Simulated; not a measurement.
# A homologous series of junctions, from (GeH2)2 chain with amine ends, between Au (111) faces with adatoms

Wanted: G and thermopower along the series, and a fit against length.

Program: an electronic-structure code. Level of theory: DFT PBE, plane waves, PAW; relaxation of a junction, electrodes held but for their tips, in the first sound run; inputs show where later runs differ. Results are calculated unless marked as measured.

## (1) Set-up

The cell holds 86 atoms: 74 Au, 2 N, 2 Ge and 8 H. Cell: a = 8.825 Å, b = 8.825 Å, c = 30.157 Å, α = 90.0°, β = 90.0°, γ = 60.0°. Electrodes: Au (111) 3x3 face with an adatom; the apex atoms were set 8.877 Å apart; the free molecule is [NH2][GeH2][GeH2][NH2]. Regions: lower lead, 37 atoms (37 Au); bridge, 12 atoms (2 N, 2 Ge and 8 H); upper lead, 37 atoms (37 Au). The structure is stacked along c, and the current runs across the ab planes.

## (2) Relaxing the junction, 86 atoms, molecule oligogermane 2, amine ends, units 2

The bridge and the electrodes' tips relax, while 72 atoms stay at the lead's spacing, so that the ends still repeat as a lead.

File input.yaml:

```yaml
crystal:
  lattice:
    - [8.8246926292, 0.0, 0.0]
    - [4.4123463146, 7.6424079975, 0.0]
    - [0.0, 0.0, 30.1569277537]
  atoms:
    - { symbol: Au, position: [0.722222222, 0.722222222, 0.0] }
    - { symbol: Au, position: [0.722222222, 0.055555556, 0.0] }
    - { symbol: Au, position: [0.722222222, 0.388888889, 0.0] }
    - { symbol: Au, position: [0.055555556, 0.722222222, 0.0] }
    - { symbol: Au, position: [0.055555556, 0.055555556, 0.0] }
    - { symbol: Au, position: [0.055555556, 0.388888889, 0.0] }
    - { symbol: Au, position: [0.388888889, 0.722222222, 0.0] }
    - { symbol: Au, position: [0.388888889, 0.055555556, 0.0] }
    - { symbol: Au, position: [0.388888889, 0.388888889, 0.0] }
    - { symbol: Au, position: [0.833333333, 0.833333333, 0.079642633] }
    - { symbol: Au, position: [0.833333333, 0.166666667, 0.079642633] }
    - { symbol: Au, position: [0.833333333, 0.5, 0.079642633] }
    - { symbol: Au, position: [0.166666667, 0.833333333, 0.079642633] }
    - { symbol: Au, position: [0.166666667, 0.166666667, 0.079642633] }
    - { symbol: Au, position: [0.166666667, 0.5, 0.079642633] }
    - { symbol: Au, position: [0.5, 0.833333333, 0.079642633] }
    - { symbol: Au, position: [0.5, 0.166666667, 0.079642633] }
    - { symbol: Au, position: [0.5, 0.5, 0.079642633] }
    - { symbol: Au, position: [0.944444444, 0.944444444, 0.159285265] }
    - { symbol: Au, position: [0.944444444, 0.277777778, 0.159285265] }
    - { symbol: Au, position: [0.944444444, 0.611111111, 0.159285265] }
    - { symbol: Au, position: [0.277777778, 0.944444444, 0.159285265] }
    - { symbol: Au, position: [0.277777778, 0.277777778, 0.159285265] }
    - { symbol: Au, position: [0.277777778, 0.611111111, 0.159285265] }
    - { symbol: Au, position: [0.611111111, 0.944444444, 0.159285265] }
    - { symbol: Au, position: [0.611111111, 0.277777778, 0.159285265] }
    - { symbol: Au, position: [0.611111111, 0.611111111, 0.159285265] }
    - { symbol: Au, position: [0.055555556, 0.055555556, 0.238927898] }
    - { symbol: Au, position: [0.055555556, 0.388888889, 0.238927898] }
    - { symbol: Au, position: [0.055555556, 0.722222222, 0.238927898] }
    - { symbol: Au, position: [0.388888889, 0.055555556, 0.238927898] }
    - { symbol: Au, position: [0.388888889, 0.388888889, 0.238927898] }
    - { symbol: Au, position: [0.388888889, 0.722222222, 0.238927898] }
    - { symbol: Au, position: [0.722222222, 0.055555556, 0.238927898] }
    - { symbol: Au, position: [0.722222222, 0.388888889, 0.238927898] }
    - { symbol: Au, position: [0.722222222, 0.722222222, 0.238927898] }
    - { symbol: Au, position: [0.5, 0.5, 0.312995546] }
    - { symbol: "N", position: [0.405679249, 0.500002163, 0.38105807] }
    - { symbol: Ge, position: [0.55700656, 0.500001823, 0.424181673] }
    - { symbol: Ge, position: [0.442992264, 0.500001804, 0.496175675] }
    - { symbol: "N", position: [0.594318911, 0.500002364, 0.539299347] }
    - { symbol: H, position: [0.392986387, 0.390341403, 0.387110964] }
    - { symbol: H, position: [0.283326276, 0.609664285, 0.387110684] }
    - { symbol: H, position: [0.573723057, 0.665732323, 0.418873772] }
    - { symbol: H, position: [0.7394533, 0.334270954, 0.418873746] }
    - { symbol: H, position: [0.426276727, 0.334270743, 0.501483548] }
    - { symbol: H, position: [0.260544476, 0.665731588, 0.501483516] }
    - { symbol: H, position: [0.716672669, 0.390341765, 0.533246437] }
    - { symbol: H, position: [0.607009701, 0.609664491, 0.533246764] }
    - { symbol: Au, position: [0.5, 0.5, 0.607361821] }
    - { symbol: Au, position: [0.277777778, 0.277777778, 0.681429469] }
    - { symbol: Au, position: [0.277777778, 0.611111111, 0.681429469] }
    - { symbol: Au, position: [0.277777778, 0.944444444, 0.681429469] }
    - { symbol: Au, position: [0.611111111, 0.277777778, 0.681429469] }
    - { symbol: Au, position: [0.611111111, 0.611111111, 0.681429469] }
    - { symbol: Au, position: [0.611111111, 0.944444444, 0.681429469] }
    - { symbol: Au, position: [0.944444444, 0.277777778, 0.681429469] }
    - { symbol: Au, position: [0.944444444, 0.611111111, 0.681429469] }
    - { symbol: Au, position: [0.944444444, 0.944444444, 0.681429469] }
    - { symbol: Au, position: [0.388888889, 0.388888889, 0.761072102] }
    - { symbol: Au, position: [0.388888889, 0.722222222, 0.761072102] }
    - { symbol: Au, position: [0.388888889, 0.055555556, 0.761072102] }
    - { symbol: Au, position: [0.722222222, 0.388888889, 0.761072102] }
    - { symbol: Au, position: [0.722222222, 0.722222222, 0.761072102] }
    - { symbol: Au, position: [0.722222222, 0.055555556, 0.761072102] }
    - { symbol: Au, position: [0.055555556, 0.388888889, 0.761072102] }
    - { symbol: Au, position: [0.055555556, 0.722222222, 0.761072102] }
    - { symbol: Au, position: [0.055555556, 0.055555556, 0.761072102] }
    - { symbol: Au, position: [0.5, 0.5, 0.840714735] }
    - { symbol: Au, position: [0.5, 0.833333333, 0.840714735] }
    - { symbol: Au, position: [0.5, 0.166666667, 0.840714735] }
    - { symbol: Au, position: [0.833333333, 0.5, 0.840714735] }
    - { symbol: Au, position: [0.833333333, 0.833333333, 0.840714735] }
    - { symbol: Au, position: [0.833333333, 0.166666667, 0.840714735] }
    - { symbol: Au, position: [0.166666667, 0.5, 0.840714735] }
    - { symbol: Au, position: [0.166666667, 0.833333333, 0.840714735] }
    - { symbol: Au, position: [0.166666667, 0.166666667, 0.840714735] }
    - { symbol: Au, position: [0.611111111, 0.611111111, 0.920357367] }
    - { symbol: Au, position: [0.611111111, 0.944444444, 0.920357367] }
    - { symbol: Au, position: [0.611111111, 0.277777778, 0.920357367] }
    - { symbol: Au, position: [0.944444444, 0.611111111, 0.920357367] }
    - { symbol: Au, position: [0.944444444, 0.944444444, 0.920357367] }
    - { symbol: Au, position: [0.944444444, 0.277777778, 0.920357367] }
    - { symbol: Au, position: [0.277777778, 0.611111111, 0.920357367] }
    - { symbol: Au, position: [0.277777778, 0.944444444, 0.920357367] }
    - { symbol: Au, position: [0.277777778, 0.277777778, 0.920357367] }
kpoints:
  mp_grid: { grid: [2, 2, 1] }
scf:
  occupations: { method: fermi_dirac, width: 0.1 }
hamiltonian:
  xc: pbe
relax:
  constraints:
    - { sites: [0, 1, 2, 3, 4, 5, 6, 7, 8, 9, 10, 11, 12, 13, 14, 15, 16, 17, 18, 19, 20, 21, 22, 23, 24, 25, 26, 27, 28, 29, 30, 31, 32, 33, 34, 35, 50, 51, 52, 53, 54, 55, 56, 57, 58, 59, 60, 61, 62, 63, 64, 65, 66, 67, 68, 69, 70, 71, 72, 73, 74, 75, 76, 77, 78, 79, 80, 81, 82, 83, 84, 85] }
  f_tol: 0.05
  max_steps: 35
```

The run is started by

```console
dft run input.yaml --threads 16 --pin off --max-ram 61440MiB --backend cuda --events-out ev --progress --plain --runs-dir out --max-vram 78GiB
```

Numbers of over 12 decimals in the logs are rounded to 6 here.

The log of the run:

```text
Warning: the atoms were moved onto the symmetric positions of the space group found under crystal.symmetry.tolerance 1.0e-5 (fractional; no operation is sought that the atoms, as they stand in a round, miss by more than twice it, and no atom is moved by as much as it), and the run uses the moved positions. Before a round's move an operation carried an atom to 4.56e-5 Å from where it should land, the largest such dist [...]
[...]
SCF 1 converged in 7 iterations: F = -982527.043158 eV  dr2 = 2.03e-5
[...]
relax step   1: F+E_penalty+E_count = -982527.04315783 eV  Δ(F+E_penalty+E_count) = +0.000e0 eV  max|allowed force component| = 1.233e0 eV/Å  Δτ_max = 0.0000 Å  (7 SCF iters, dr2 threshold 6.25e-5 eV, accepted)
[...]
SCF 2 converged in 6 iterations: F = -982527.260086 eV  dr2 = 3.22e-6
relax step   2: F+E_penalty+E_count = -982527.26008555 eV  Δ(F+E_penalty+E_count) = -2.169e-1 eV  max|allowed force component| = 7.289e-1 eV/Å  Δτ_max = 0.1946 Å  (6 SCF iters, dr2 threshold 9.50e-5 eV, accepted)
[...]
SCF 3 converged in 5 iterations: F = -982527.316895 eV  dr2 = 2.27e-6
relax step   3: F+E_penalty+E_count = -982527.31689455 eV  Δ(F+E_penalty+E_count) = -5.681e-2 eV  max|allowed force component| = 2.721e-1 eV/Å  Δτ_max = 0.0495 Å  (5 SCF iters, dr2 threshold 3.32e-5 eV, accepted)
[...]
relax step   4: F+E_penalty+E_count = -982527.32587516 eV  Δ(F+E_penalty+E_count) = -8.981e-3 eV  max|allowed force component| = 4.123e-2 eV/Å  Δτ_max = 0.0393 Å  (5 SCF iters, dr2 threshold 1.03e-5 eV, accepted)
[...]
SCF 5 converged in 3 iterations: F = -982527.325876 eV  dr2 = 1.96e-8
relax step   5: F+E_penalty+E_count = -982527.32587559 eV  Δ(F+E_penalty+E_count) = -4.307e-7 eV  max|allowed force component| = 4.101e-2 eV/Å  Δτ_max = 0.0000 Å  (3 SCF iters, accepted)
SCF converged after 3 iterations
[...]
- { symbol: Au, position: [0.055556, 0.055556, 0.238928] }
    - { symbol: Au, position: [0.055556, 0.388889, 0.238928] }
    - { symbol: Au, position: [0.055556, 0.722222, 0.238928] }
    - { symbol: Au, position: [0.388889, 0.055556, 0.238928] }
    - { symbol: Au, position: [0.388889, 0.388889, 0.238928] }
    - { symbol: Au, position: [0.388889, 0.722222, 0.238928] }
    - { symbol: Au, position: [0.722222, 0.055556, 0.238928] }
    - { symbol: Au, position: [0.722222, 0.388889, 0.238928] }
    - { symbol: Au, position: [0.722222, 0.722222, 0.238928] }
    - { symbol: Au, position: [0.509244, 0.495396, 0.310181] }
    - { symbol: N, position: [0.408338, 0.500971, 0.377787] }
    - { symbol: Ge, position: [0.558473, 0.500244, 0.423497] }
    - { symbol: Ge, position: [0.441527, 0.499756, 0.496860] }
    - { symbol: N, position: [0.591662, 0.499029, 0.542570] }
    - { symbol: H, position: [0.390916, 0.394932, 0.379659] }
    - { symbol: H, position: [0.286336, 0.609470, 0.379138] }
    - { symbol: H, position: [0.569791, 0.666211, 0.415373] }
    - { symbol: H, position: [0.735665, 0.334234, 0.415278] }
    - { symbol: H, position: [0.430209, 0.333789, 0.504985] }
    - { symbol: H, position: [0.264335, 0.665766, 0.505080] }
    - { symbol: H, position: [0.713664, 0.390530, 0.541219] }
    - { symbol: H, position: [0.609084, 0.605068, 0.540698] }
    - { symbol: Au, position: [0.490756, 0.504604, 0.610176] }
    - { symbol: Au, position: [0.277778, 0.277778, 0.681429] }
    - { symbol: Au, position: [0.277777778, 0.611111, 0.681429] }
    - { symbol: Au, position: [0.277778, 0.944444, 0.681429] }
    - { symbol: Au, position: [0.611111, 0.277778, 0.681429] }
    - { symbol: Au, position: [0.611111111, 0.611111, 0.681429] }
    - { symbol: Au, position: [0.611111, 0.944444, 0.681429] }
    - { symbol: Au, position: [0.944444, 0.277778, 0.681429] }
    - { symbol: Au, position: [0.944444, 0.611111, 0.681429] }
    - { symbol: Au, position: [0.944444, 0.944444, 0.681429] }
    - { symbol: Au, position: [0.388889, 0.388889, 0.761072] }
    - { symbol: Au, position: [0.388889, 0.722222, 0.761072] }
    - { symbol: Au, position: [0.388889, 0.055556, 0.761072] }
    - { symbol: Au, position: [0.722222, 0.388889, 0.761072] }
    - { symbol: Au, position: [0.722222, 0.722222, 0.761072] }
    - { symbol: Au, position: [0.722222, 0.055556, 0.761072] }
    - { symbol: Au, position: [0.055556, 0.388889, 0.761072] }
    - { symbol: Au, position: [0.055556, 0.722222, 0.761072] }
    - { symbol: Au, position: [0.055556, 0.055556, 0.761072] }
    - { symbol: Au, position: [0.500000, 0.5, 0.840715] }
    - { symbol: Au, position: [0.5, 0.833333, 0.840715] }
    - { symbol: Au, position: [0.5, 0.166667, 0.840715] }
    - { symbol: Au, position: [0.833333, 0.5, 0.840715] }
    - { symbol: Au, position: [0.833333, 0.833333, 0.840715] }
    - { symbol: Au, position: [0.833333, 0.166667, 0.840715] }
    - { symbol: Au, position: [0.166667, 0.5, 0.840715] }
    - { symbol: Au, position: [0.166666667, 0.833333, 0.840715] }
    - { symbol: Au, position: [0.166667, 0.166667, 0.840715] }
    - { symbol: Au, position: [0.611111111, 0.611111, 0.920357] }
    - { symbol: Au, position: [0.611111, 0.944444, 0.920357] }
    - { symbol: Au, position: [0.611111, 0.277778, 0.920357] }
    - { symbol: Au, position: [0.944444, 0.611111, 0.920357] }
    - { symbol: Au, position: [0.944444, 0.944444, 0.920357] }
    - { symbol: Au, position: [0.944444, 0.277778, 0.920357] }
    - { symbol: Au, position: [0.277777778, 0.611111, 0.920357] }
    - { symbol: Au, position: [0.277778, 0.944444, 0.920357] }
    - { symbol: Au, position: [0.277778, 0.277778, 0.920357] }
```

The job ended after 8.2 s (1 × NVIDIA GB200 with 16 threads of Arm Neoverse V2, shared host; peak memory 1.9 GiB).

Relaxation path:

```tsv
step	energy less that of the first step (eV)	largest force component (eV/Å)
1	0.0000	1.2326
2	-0.2169	0.7289
3	-0.2737	0.2721
4	-0.2827	0.0412
5	-0.2827	0.0410
```

The atoms that moved most (Å):

```tsv
atom	dx	dy	dz	length
H48	-0.026	0.001	0.240	0.242
H43	0.026	-0.001	-0.240	0.242
H42	0.002	0.035	-0.225	0.227
H49	-0.002	-0.035	0.225	0.227
H47	0.034	0.000	0.108	0.114
H45	-0.034	0.000	-0.108	0.114
H44	-0.033	0.004	-0.106	0.111
H46	0.033	-0.004	0.106	0.111
```

This step gave:

```yaml
energy_at_zero_smearing: -982526.7197 eV
```

The largest force component on a free atom ends at 0.041 eV/Å, under the limit of 0.05. The apex atoms end 9.05 Å apart, and their nearest bridge atoms lie at 2.22 Å (Au–N) and 2.22 Å (Au–N).

(Continued in part 2 of 5.)

[Logs are printed without paths, hosts, clocks, repeated set-up lines and the standing remarks that a program may print on its own settings, such as how far it seeks lower states.]

[Hosts, paths, dates, database ids (printed as entryN), source tags and the programs' standing remarks are cut or masked in the printed files.]
